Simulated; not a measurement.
## What other settings do to the phonons of TePtSe monolayer, Janus

Which inputs matter for the phonons of TePtSe monolayer, Janus, and which break the run?

Main program and level: unnamed code; DFT PBEsol, scalar-relativistic, plane waves, PAW; PAW set soft_1.

## 1. Starting point

The cell holds 3 atoms: 1 Pt, 1 Se and 1 Te. Its edges and angles: a = 3.841 Å, b = 3.841 Å, c = 30.000 Å, α = 90.0°, β = 90.0°, γ = 120.0°. It derives from TePtSe. Vacuum lies along c.

## 2. Linear response at the zone centre

The cell comes from relaxations at this level that are not shown. The zone centre comes first: it holds the modes that light can see, as far as symmetry allows. The response to a homogeneous field gives the Born charges and the dielectric tensor, and its change with displacement the Raman tensors.

Input file input.yaml:

```yaml
crystal:
  lattice:
    - [3.840585019, 0.0, 0.0]
    - [-1.9202925095, 3.3260441919, 0.0]
    - [0.0, 0.0, 30.0]
  atoms:
    - { symbol: Pt, position: [0.0, 0.0, 0.3336073096] }
    - { symbol: Se, position: [0.3333333333, 0.6666666667, 0.3760466578] }
    - { symbol: Te, position: [0.6666666667, 0.3333333333, 0.2870126994] }
  periodic: [true, true, false]
kpoints:
  mp_grid: { grid: [9, 9, 1] }
hamiltonian:
  xc: pbesol
  pseudopotentials: { kind: paw, paw: { folder: soft_1 }, xc_functional: pbe }
scf:
  occupations: { method: fixed }
output:
  eigenvalues: true
phonons:
  method: dfpt
  dielectric: true
  raman: true
```

The run is started by

```bash
$ dft run input.yaml --threads 4 --pin off --max-ram 16384MiB --backend cpu --events-out ev --progress --plain --runs-dir out
```

Numbers of over 12 decimals in the logs are rounded to 6 here.

Output:

```text
Warning: phonons.dielectric: true without phonons.rigid_motions: the static dielectric tensor ε⁰ will be withheld (ε∞, Z* and the rows of modes are given); for a crystal or a slab, whose only rigid motions are the translations, set phonons.rigid_motions: translations
Engine: dft, aarch64-unknown-linux-gnu
Pseudopotentials: kind: paw
Pseudopotential: Pt, paw, valence charge 18, recommended cutoff 420 eV (normal), soft_1/Pt.paw
Pseudopotential: Se, paw, valence charge 16, recommended cutoff 420 eV (normal), soft_1/Se.paw
Pseudopotential: Te, paw, valence charge 16, recommended cutoff 420 eV (normal), soft_1/Te.paw
Functional definition: PBEsol
  exchange = pbesol_x
  correlation = pbesol_c
Crystal: 3 atoms, lattice volume = 383.219 Å³
Basis set: ecut = 420 eV, 7493 PW (Γ), exchange–correlation on 54×54×432 points (8 copies of the dense FFT grid, shifted against one another)
Bands: 30, of which v1, the nominal top of the filled ones, is band 25 counted from 1 (24 counted from 0)
Symmetry: 6 space group operations
k-points: 25 of 81 (irreducible under 2 space group operations, time reversal used)
Non-local potential: Pt, projectors of the file, l = 0: 3, l = 1: 2, l = 2: 2, l = 3: 1
Non-local potential: Se, projectors of the file, l = 0: 2, l = 1: 2, l = 2: 3, l = 3: 1
Non-local potential: Te, projectors of the file, l = 0: 2, l = 1: 2, l = 2: 2, l = 3: 1
PAW form: soft (Blöchl's): semilocal exchange-correlation on the pseudo side does not see the compensation charge
PAW frozen core: Pt, regenerated for the run's functional, and the local potential with it (the file was generated under x = pbe(κ = 0.804, μ = 0.219515), c = pbe(β = 0.066725))
PAW frozen core: Se, regenerated for the run's functional, and the local potential with it (the file was generated under x = pbe(κ = 0.804, μ = 0.219515), c = pbe(β = 0.066725))
PAW frozen core: Te, regenerated for the run's functional, and the local potential with it (the file was generated under x = pbe(κ = 0.804, μ = 0.219515), c = pbe(β = 0.066725))
PAW one-centre angular grid: Pt, 590 points (default); XC on 64 Gauss nodes
PAW one-centre angular grid: Se, 590 points (default); XC on 64 Gauss nodes
PAW one-centre angular grid: Te, 590 points (default); XC on 64 Gauss nodes
Initial density: superposition of atomic densities (neutral atoms: chi_scale 0, normalization atom)
Initial wavefunctions: pseudopotential atomic-orbital guess
Functional: x = pbesol(κ = 0.804, μ = 0.123457), c = pbesol(β = 0.046)
SCF iter   1: F=—  HF=-24712.899619 eV  |F-HF|=—  |Δ(HF+E_count)|=         —  Δρ=2.93e-2  dr2=3.84e0  ethr=3.10e-3  ⟨swp⟩=7.2  Hψ=3380  notcnv=0  defer=75
preconditioner: auto → Resta (q_TF=auto, 1.943 Å⁻¹)  ε∞=2.0  [insulator: Δε(μ)=1.555 eV  Ē_g=8.977 eV  n_scr=48 (ndim 8)  ℏωp=8.9 eV  f_vac=0.779  ε∞_Penn≈2.0  vacuum switching on, ρ_ref=5.8e-3 e/Å³]
SCF iter   2: F=—  HF=-24712.806498 eV  |F-HF|=—  |Δ(HF+E_count)|=   9.31e-2  Δρ=1.92e-2  dr2=5.54e0  ethr=3.10e-3  ⟨swp⟩=4.4  Hψ=2046  notcnv=0  defer=75
SCF iter   3: F=—  HF=-24712.257557 eV  |F-HF|=—  |Δ(HF+E_count)|=   5.49e-1  Δρ=8.58e-3  dr2=1.14e0  ethr=3.10e-3  ⟨swp⟩=4.3  Hψ=1600  notcnv=0  defer=75
SCF iter   4: F=—  HF=-24712.159876 eV  |F-HF|=—  |Δ(HF+E_count)|=   9.77e-2  Δρ=6.36e-3  dr2=7.46e-2  ethr=2.27e-3  ⟨swp⟩=3.4  Hψ=1099  notcnv=0  defer=75
SCF iter   5: F=—  HF=-24712.144671 eV  |F-HF|=—  |Δ(HF+E_count)|=   1.52e-2  Δρ=1.62e-3  dr2=2.41e-2  ethr=1.49e-4  ⟨swp⟩=3.4  Hψ=1348  notcnv=0  defer=75
SCF iter   6: F=—  HF=-24712.143065 eV  |F-HF|=—  |Δ(HF+E_count)|=   1.61e-3  Δρ=3.12e-4  dr2=1.51e-3  ethr=4.82e-5  ⟨swp⟩=3.8  Hψ=1059  notcnv=0  defer=75
SCF iter   7: F=—  HF=-24712.143059 eV  |F-HF|=—  |Δ(HF+E_count)|=   6.20e-6  Δρ=1.01e-4  dr2=1.76e-4  ethr=3.02e-6  ⟨swp⟩=3.0  Hψ=1215  notcnv=0  defer=75
SCF iter   8: F=—  HF=-24712.143056 eV  |F-HF|=—  |Δ(HF+E_count)|=   2.80e-6  Δρ=3.97e-5  dr2=3.99e-5  ethr=3.53e-7  ⟨swp⟩=2.2  Hψ=1038  notcnv=0  defer=75
SCF iter   9: F=—  HF=-24712.143046 eV  |F-HF|=—  |Δ(HF+E_count)|=   9.43e-6  Δρ=1.16e-5  dr2=3.19e-6  ethr=7.98e-8  ⟨swp⟩=2.2  Hψ=1044  notcnv=0  defer=75
SCF iter  10: F=—  HF=-24712.143151 eV  |F-HF|=—  |Δ(HF+E_count)|=   1.05e-4  Δρ=2.87e-6  dr2=4.34e-8  ethr=6.39e-9  ⟨swp⟩=2.9  Hψ=1351  notcnv=0  defer=75
[...]
SCF iter  12: F=—  HF=-24712.143151 eV  |F-HF|=—  |Δ(HF+E_count)|=   1.21e-9  Δρ=6.68e-7  dr2=3.23e-9  ethr=1.36e-11  ⟨swp⟩=3.2  Hψ=1253  notcnv=0  defer=75
SCF iter  13: F=-24712.143151 eV  HF=-24712.143151 eV  |F-HF|=3.06e-10  |Δ(HF+E_count)|=  3.71e-10  Δρ=1.01e-7  dr2=8.39e-11  ethr=1.00e-12  ⟨swp⟩=29.2  Hψ=9018  notcnv=0
SCF 1 converged in 13 iterations: F = -24712.143151 eV  dr2 = 8.39e-11
  greatest PAW one-centre occupation: 1.000 electrons in one spin orbital (limit 2), on the Pt atom at site 0 (counted from 0), in its partial waves of l = 0
NSCF: frozen V_eff on 2 k-points
DFPT response loops at Γ: preconditioner auto → none (the input reference at scf.mixing.eps_inf says where Resta's filter doesn't serve); β = 0.50; Broyden in place of MSR1
── the response to a field inside a basis, on 16×16×2 k-points: an SCF that follows is theirs, and a resumed run solves both again ──
Bands: 26, of which v1, the nominal top of the filled ones, is band 25 counted from 1 (24 counted from 0)
k-points: 136
Initial density: handed on by an earlier stage of this run
Initial wavefunctions: pseudopotential atomic-orbital guess (no wavefunctions were taken with the density)
Eigensolver: Dense (136 Hₖ)
SCF iter   1: F=—  HF=-24712.123485 eV  |F-HF|=—  |Δ(HF+E_count)|=         —  Δρ=9.22e-5  dr2=1.20e-5  ethr=1.00e-1
preconditioner: auto → Resta (q_TF=auto, 1.943 Å⁻¹)  ε∞=3.0  [insulator: Δε(μ)=1.023 eV  Ē_g=6.257 eV  n_scr=48 (ndim 8)  ℏωp=8.9 eV  f_vac=0.783  ε∞_Penn≈3.0  vacuum switching on, ρ_ref=2.8e-3 e/Å³]
SCF iter   2: F=—  HF=-24712.123489 eV  |F-HF|=—  |Δ(HF+E_count)|=   3.50e-6  Δρ=4.60e-5  dr2=5.15e-6  ethr=2.41e-8
SCF iter   3: F=—  HF=-24712.123491 eV  |F-HF|=—  |Δ(HF+E_count)|=   1.94e-6  Δρ=2.48e-5  dr2=1.08e-5  ethr=1.03e-8
SCF iter   4: F=—  HF=-24712.123490 eV  |F-HF|=—  |Δ(HF+E_count)|=   4.92e-7  Δρ=6.65e-6  dr2=3.73e-7  ethr=1.03e-8
SCF iter   5: F=—  HF=-24712.123490 eV  |F-HF|=—  |Δ(HF+E_count)|=   6.23e-8  Δρ=2.94e-6  dr2=7.44e-8  ethr=7.46e-10
SCF iter   6: F=—  HF=-24712.123490 eV  |F-HF|=—  |Δ(HF+E_count)|=   4.78e-8  Δρ=1.01e-6  dr2=6.25e-9  ethr=1.49e-10
SCF iter   7: F=—  HF=-24712.123490 eV  |F-HF|=—  |Δ(HF+E_count)|=   4.88e-8  Δρ=2.16e-7  dr2=4.80e-10  ethr=1.25e-11
SCF iter   8: F=-24712.123490 eV  HF=-24712.123490 eV  |F-HF|=2.22e-10  |Δ(HF+E_count)|=   2.08e-9  Δρ=8.31e-8  dr2=4.30e-11  ethr=1.00e-12
SCF 1 converged in 8 iterations: F = -24712.123490 eV  dr2 = 4.30e-11
DFPT response loops at Γ: mixed as the last ones told, above
DFPT response loops at Γ: mixed as the last ones told, above
SCF converged after 13 iterations
Free energy (F): -24712.143151 eV
Harris-Foulkes:  -24712.143151 eV  (|F-HF|=3.06e-10)
Internal energy: -24712.143151 eV  (E = F + TS)
E sigma→0 (E₀):  -24712.143151 eV
Fermi energy:    -5.241833 eV
--- Per-component energies (eV) ---
  E_band       = -1725.215424
  E_kinetic    = 880.167601
  E_local      = -115021.057709  (includes V_loc(G=0)·N_el)
  E_nonlocal   = -77.159439
  E_hartree    = 56931.467949
  E_xc         = -436.949922
  E_vxc        = -462.901222  (∫ρ·V_xc dr)
  E_paw        = -16026.559912  (= ΣΔE_a)
  E_vpaw       = -907.200295  (= ΣTr[D̂ρ^β])
  E_aug_tail   = 0.000833  (compensation charges beyond the density's cutoff)
  E_ewald      = 49036.277154
  E_core_change = 1.670294  (= ΣΔE_core)
  E_smearing   = -0.000000  (= −TS)
  E_closure    = 0.000000  (closes the sum)
  Σ components = -24712.143151   (vs F -24712.143151, Δ=0.00e0)
--- Band table (eV; the first three rows and the last of 25) ---
  k-point 0: bands = [... 21 lower, -6.9554, -5.8385, -5.2418, -5.2418, -2.4352, -2.4352, -1.3510 (-1.3512°), -0.3728, ... 1 higher]
  k-point 1: bands = [... 21 lower, -7.2189, -5.7494, -5.4349, -5.3085, -3.3210, -2.6467, -0.9480 (-0.9486°), -0.0478, ... 1 higher]
  k-point 2: bands = [... 21 lower, -7.7127, -6.0674, -5.6647, -5.4477, -4.2163, -2.8789, -0.3560 (-0.3563°), -0.2672, ... 1 higher]
  k-point 24: bands = [... 21 lower, -7.8993, -7.1160, -6.8988, -5.7452, -4.1664, -3.3178, -0.0285 (-0.0285°), 0.7483, ... 1 higher]
  ° read free of the cell's end (the report's vacuum.weakly_bound_levels)
--- Phonons (Γ-DFPT): 6 representative perturbations + reference, on 25 of 81 k-points (Σ response iterations 27) ---
  k mesh reduced under 2 symmetry operations, with k and −k counted as one. Each operation leaves every solved perturbation unchanged. A smaller set is not considered because the run solves the response to a homogeneous field
  ASR residual: 3.607e-4 → 0.000e0 eV/Å²; symmetrization residual: 3.973e-5 eV/Å²
  ASR residual per site (eV/Å²): 3.61e-4 2.72e-5 1.31e-4
  Γ frequencies (cm⁻¹): 0.00 0.00 0.00 151.59 151.59 173.50 198.49 198.49 209.41
  ε∞ (high-frequency dielectric tensor):
        5.110135     0.000000     0.000000
        0.000000     5.110135    -0.000000
        0.000000    -0.000000     1.172655
  α∞ (the layer's polarisability for a field applied outside it; Å, Gaussian; ε∞ is over the cell's 30.000 Å):
        9.812225     0.000000     0.000000
        0.000000     9.812225    -0.000000
        0.000000    -0.000000     0.412184
  ε⁰ (static dielectric tensor): not given — the deck does not say what the cell's rigid motions are, and on a molecule in a box or a wire the rigid rotations would enter the sum over the modes at Γ. For a crystal or a slab, whose only rigid motions are the translations, set phonons.rigid_motions: translations.
  Born effective charges Z* (e; rows j = field, columns β = displacement):
    site 0:
         1.80562    0.00000   -0.00000
        -0.00000    1.80562   -0.00000
         0.00000   -0.00000   -0.04396
    site 1:
        -1.69839   -0.00000    0.00000
         0.00000   -1.69839    0.00000
         0.00000    0.00000    0.01177
    site 2:
        -0.10723   -0.00000   -0.00000
        -0.00000   -0.10723    0.00000
         0.00000    0.00000    0.03219
  Z* charge neutrality: 1.297e-3 e pre-enforcement
  solved inside a basis spanned on kpoints, on 16×16×2 k-points transformed towards the longest dipole: ε∞ is read to err by 2.1e-2, Z* by 2.0e-2 e (field_mesh: kpoints solves on kpoints); Z* is corrected for what the basis lacks
  Raman tensors (in the event stream and the table raman_tensors.tsv): an entry may err by 2.0e1 Å², one of the second-order susceptibility by 1.0e1 pm/V (basis, points and sum rule); their sum over the sites missed zero by 1.763e-3 Å² ahead of its enforcement
  optical modes at Γ without the LO–TO term, one row a degenerate level:
      ω (cm⁻¹)  modes    IR ((D/Å)²/amu)  static Raman (Å⁴/amu)  depolarisation
        151.59      2             0.5209              2704.5705           0.750
        173.50      1             0.0002                97.4192           0.104
        198.49      2             1.9397                 3.0584           0.750
        209.41      1             0.0003              2997.8769           0.127
```

Elapsed: 19 min, on 4 threads of Arm Neoverse V2, shared host; peak memory 4.4 GiB.

This step gave:

- gap on the k-mesh: 1.023 eV
- sum-rule residual before enforcement: 3.61e-4 eV/Å²
- miss of the charge sum rule: 0.001297 e
- estimated error of the dielectric tensor: 0.02130
- estimated error of the Born charges: 0.02005 e
- point group: 3m
- area per atom: 4.258 Å²
- highest optical mode at the zone centre (no LO-TO term): 209.4 cm⁻¹
- lowest optical zone-centre mode: 151.6 cm⁻¹
- largest Born charge (third of the trace): 1.189 e

Without the LO-TO term. Patterns of degenerate modes are one choice out of their space. The modes at Γ (shares of kinetic energy by element, %):

| mode | frequency (cm⁻¹) | symmetry | Pt % | Se % | Te % |
| --- | --- | --- | --- | --- | --- |
| 1 | 0.0 | acoustic | 49 | 20 | 32 |
| 2 | 0.0 | acoustic | 49 | 20 | 32 |
| 3 | 0.0 | acoustic | 49 | 20 | 32 |
| 4 | 151.6 | E | 2 | 47 | 51 |
| 5 | 151.6 | E | 2 | 47 | 51 |
| 6 | 173.5 | A1 | 10 | 26 | 64 |
| 7 | 198.5 | E | 49 | 33 | 17 |
| 8 | 198.5 | E | 49 | 33 | 17 |
| 9 | 209.4 | A1 | 41 | 54 | 5 |

Displacements in mode 4 (151.6 cm⁻¹), the largest set to 1:
```
Pt1  0.00 -0.13  0.00
Se2  0.00 -1.00  0.00
Te3  0.00  0.82  0.00
```

Displacements in mode 9 (209.4 cm⁻¹), the largest set to 1:
```
Pt1  0.00  0.00 -0.56
Se2  0.00  0.00  1.00
Te3  0.00  0.00  0.23
```

Before it was imposed, the acoustic sum rule was missed by 3.6e-4 eV/Å² and the charge sum rule by 0.0013 e. Small misses are needed for a sound result but don't prove that mesh and cutoff are converged. The lowest optical mode is real, 152 cm⁻¹.

## 3. The dispersion

Stability and thermal properties need the whole zone. Linear response on a 3×3×1 q mesh gives force constants as far as a supercell of that size would, and the tensors from the zone-centre run are typed in so that the long-range dipole term is interpolated apart.

input.yaml, the sections that differ from step 2:

```yaml
phonons:
  method: dfpt
  qmesh: [3, 3, 1]
  temperatures: { t_max: 1000, t_step: 50 }
  qpath:
    path:
      - [0.0, 0.0, 0.0]
      - [0.5, 0.0, 0.0]
      - [0.33333333, 0.33333333, 0.0]
      - [0.0, 0.0, 0.0]
    npoints: 10
  isolated: true
  non_analytic_term:
    high_frequency_dielectric_tensor: [[5.1101, 0.0, 0.0], [0.0, 5.1101, 0.0], [0.0, 0.0, 1.1727]]
    born_effective_charges:
      - { species: Pt, tensor: [[1.8056, 0.0, 0.0], [0.0, 1.8056, 0.0], [0.0, 0.0, -0.044]] }
      - { species: Se, tensor: [[-1.6984, 0.0, 0.0], [0.0, -1.6984, 0.0], [0.0, 0.0, 0.0118]] }
      - { species: Te, tensor: [[-0.1072, 0.0, 0.0], [0.0, -0.1072, 0.0], [0.0, 0.0, 0.0322]] }
    source: "zone-centre run at this cell"
# crystal, kpoints, hamiltonian, scf, output: as in step 2
```

Output:

```text
Warning: phonons: the dynamical matrix that this run interpolates holds no multipole term above the dipole-dipole one, and a site of this crystal is no centre of inversion, so its interpolated transverse optical and acoustic branches and sound speeds can stay off near Gamma, and the density of states and the thermodynamics with them. What a run solves at a wave vector of phonons.qpoints, Gamma apart, where the deck admits one, is free of this, and under fd what a larger phonons.supercell samples
[...]
Crystal: 3 atoms, lattice volume = 383.219 Å³
Basis set: ecut = 420 eV, 7493 PW (Γ), exchange–correlation on 54×54×432 points (8 copies of the dense FFT grid, shifted against one another)
Bands: 30, of which v1, the nominal top of the filled ones, is band 25 counted from 1 (24 counted from 0)
Symmetry: 6 space group operations
k-points: 12 of 81 (time reversal used)
[...]
SCF iter   1: F=—  HF=-24712.899938 eV  |F-HF|=—  |Δ(HF+E_count)|=         —  Δρ=2.93e-2  dr2=3.85e0  ethr=3.10e-3  ⟨swp⟩=7.1  Hψ=1642  notcnv=0  defer=36
[...]
SCF iter  15: F=-24712.143151 eV  HF=-24712.143151 eV  |F-HF|=2.33e-10  |Δ(HF+E_count)|=  1.78e-10  Δρ=2.37e-8  dr2=7.00e-12  ethr=1.00e-12  ⟨swp⟩=28.4  Hψ=3554  notcnv=0
SCF 1 converged in 15 iterations: F = -24712.143151 eV  dr2 = 7.00e-12
[...]
NSCF: frozen V_eff on 12 k-points
[...]
DFPT response loops at q = (0, 0, 0) (fractional): preconditioner auto → none (the input reference at scf.mixing.eps_inf says where Resta's filter doesn't serve); β = 0.50; Broyden in place of MSR1
[...]
SCF converged after 15 iterations
Free energy (F): -24712.143151 eV
[...]
Internal energy: -24712.143151 eV  (E = F + TS)
E sigma→0 (E₀):  -24712.143151 eV
Fermi energy:    -5.241827 eV
[...]
--- Band table (eV; the first three rows and the last of 12) ---
  k-point 0: bands = [... 21 lower, -6.9554, -5.8385, -5.2418, -5.2418, -2.4351, -2.4351, -1.3510 (-1.3512°), -0.3729, ... 1 higher]
  k-point 1: bands = [... 21 lower, -7.2189, -5.7494, -5.4349, -5.3085, -3.3210, -2.6467, -0.9480 (-0.9486°), -0.0479, ... 1 higher]
  k-point 2: bands = [... 21 lower, -7.7127, -6.0673, -5.6646, -5.4477, -4.2163, -2.8789, -0.3560 (-0.3563°), -0.2672, ... 1 higher]
  k-point 11: bands = [... 21 lower, -8.2697, -7.5967, -6.7069, -6.5275, -4.2188, -3.4368, -0.1459, 1.6206, ... 1 higher]
  ° read free of the cell's end (the report's vacuum.weakly_bound_levels)
--- Phonons (Γ-DFPT): 6 representative perturbations + reference (Σ response iterations 25) ---
  ASR residual: 9.374e-5 → 0.000e0 eV/Å²; symmetrization residual: 6.495e-5 eV/Å²
  ASR residual per site (eV/Å²): 9.37e-5 7.66e-5 6.94e-5
  Γ frequencies (cm⁻¹): 0.00 0.00 0.00 151.59 151.59 173.50 198.49 198.49 209.41
--- Phonons (arbitrary-q DFPT): 3 irreducible q on the 3×3×1 mesh ---
  q = [0.0000, 0.0000, 0.0000] (star 1, of the zone-centre solve; hermiticity 8.56e-6, symmetrization 1.31e-11): 0.00 0.00 0.00 151.59 151.59 173.50 198.49 198.49 209.41
  q = [0.0000, 0.3333, 0.0000] (star 6, 9 solved perturbations on 45 of 81 k-point pairs; hermiticity 4.75e-6, symmetrization 1.84e-10): 47.02 67.00 103.47 151.55 164.79 179.86 190.28 192.58 201.13
  q = [0.3333, 0.3333, 0.0000] (star 2, 6 solved perturbations in 192 linear systems a pass and spin channel, the states on 45 of 81 k-point pairs; hermiticity 3.56e-6, symmetrization 6.86e-7): 64.67 111.38 117.88 157.14 157.51 179.10 181.21 189.66 194.29
  sum rule: each row above includes the acoustic sum rule's correction from the zone centre's row sums; it moved no ω² by more than (0.51 cm⁻¹)²
  mesh force constants: q→R imaginary residual 0.00e0; ASR residual 9.374e-5 → 0.000e0 eV/Å²; symmetrization residual 3.553e-15 eV/Å²
  interpolated dispersion: 31 rows × 9 modes
  density of states and harmonic sums: on the 21×21×1 q-mesh, interpolated from the force constants of a 3×3×1 supercell (with the dipole–dipole term of supplied tensors)
  largest difference from the sums on the solved wave vectors: F 7.00e-2 eV, S 8.76e-5 and C_V 1.76e-5 eV/K
  zero-point energy: 0.079895 eV/cell   skipped modes (ω ≤ 0): 10, of them read as no rigid motion or as one in doubt: 7 (1.224e-1 modes/cell left out, lowest -10.61 cm⁻¹)   left out of the sums: 1.44e-2 of the cell's modes: C_V's classical limit lies that fraction below 3 k_B per atom; for a crystal, a wire or a layer, F and S can be off by more, and a phonons.interpolated_qmesh denser along its periods is the remedy for the sampling
```

It took 4.2 min on 4 threads; peak memory 1.9 GiB.

Numbers from this step:

- sum-rule residual before enforcement: 9.37e-5 eV/Å²
- lowest frequency on the path: -10.68 cm⁻¹
- highest frequency on the path or at a solved wavevector: 209.4 cm⁻¹
- lowest mode on the q mesh (acoustic modes at Γ apart): 47.02 cm⁻¹

Frequencies (cm⁻¹) solved at each irreducible wavevector; negative means imaginary. Frequencies by wavevector, by row:

| q in reciprocal lattice units | star | mode 1 | mode 2 | mode 3 | mode 4 | mode 5 | mode 6 | mode 7 | mode 8 | mode 9 |
| --- | --- | --- | --- | --- | --- | --- | --- | --- | --- | --- |
| 0 0 0 | 1 | 0 | 0 | 0 | 151.6 | 151.6 | 173.5 | 198.5 | 198.5 | 209.4 |
| 0 0.3333 0 | 6 | 47 | 67 | 103.5 | 151.6 | 164.8 | 179.9 | 190.3 | 192.6 | 201.1 |
| 0.3333 0.3333 0 | 2 | 64.7 | 111.4 | 117.9 | 157.1 | 157.5 | 179.1 | 181.2 | 189.7 | 194.3 |

Symmetry leaves 3 wavevectors to solve. The lowest mode among them, the acoustic zeros apart, lies at q = (0, 0.333, 0) and is real, 47.0 cm⁻¹. Between them the interpolated path dips to 11i cm⁻¹.

[end of part 1 of 2]

[Logs are printed without paths, hosts, clocks, repeated set-up lines and the standing remarks that a program may print on its own settings, such as how far it seeks lower states.]

[Hosts, paths, dates, database ids (printed as entryN), source tags and the programs' standing remarks are cut or masked in the printed files.]
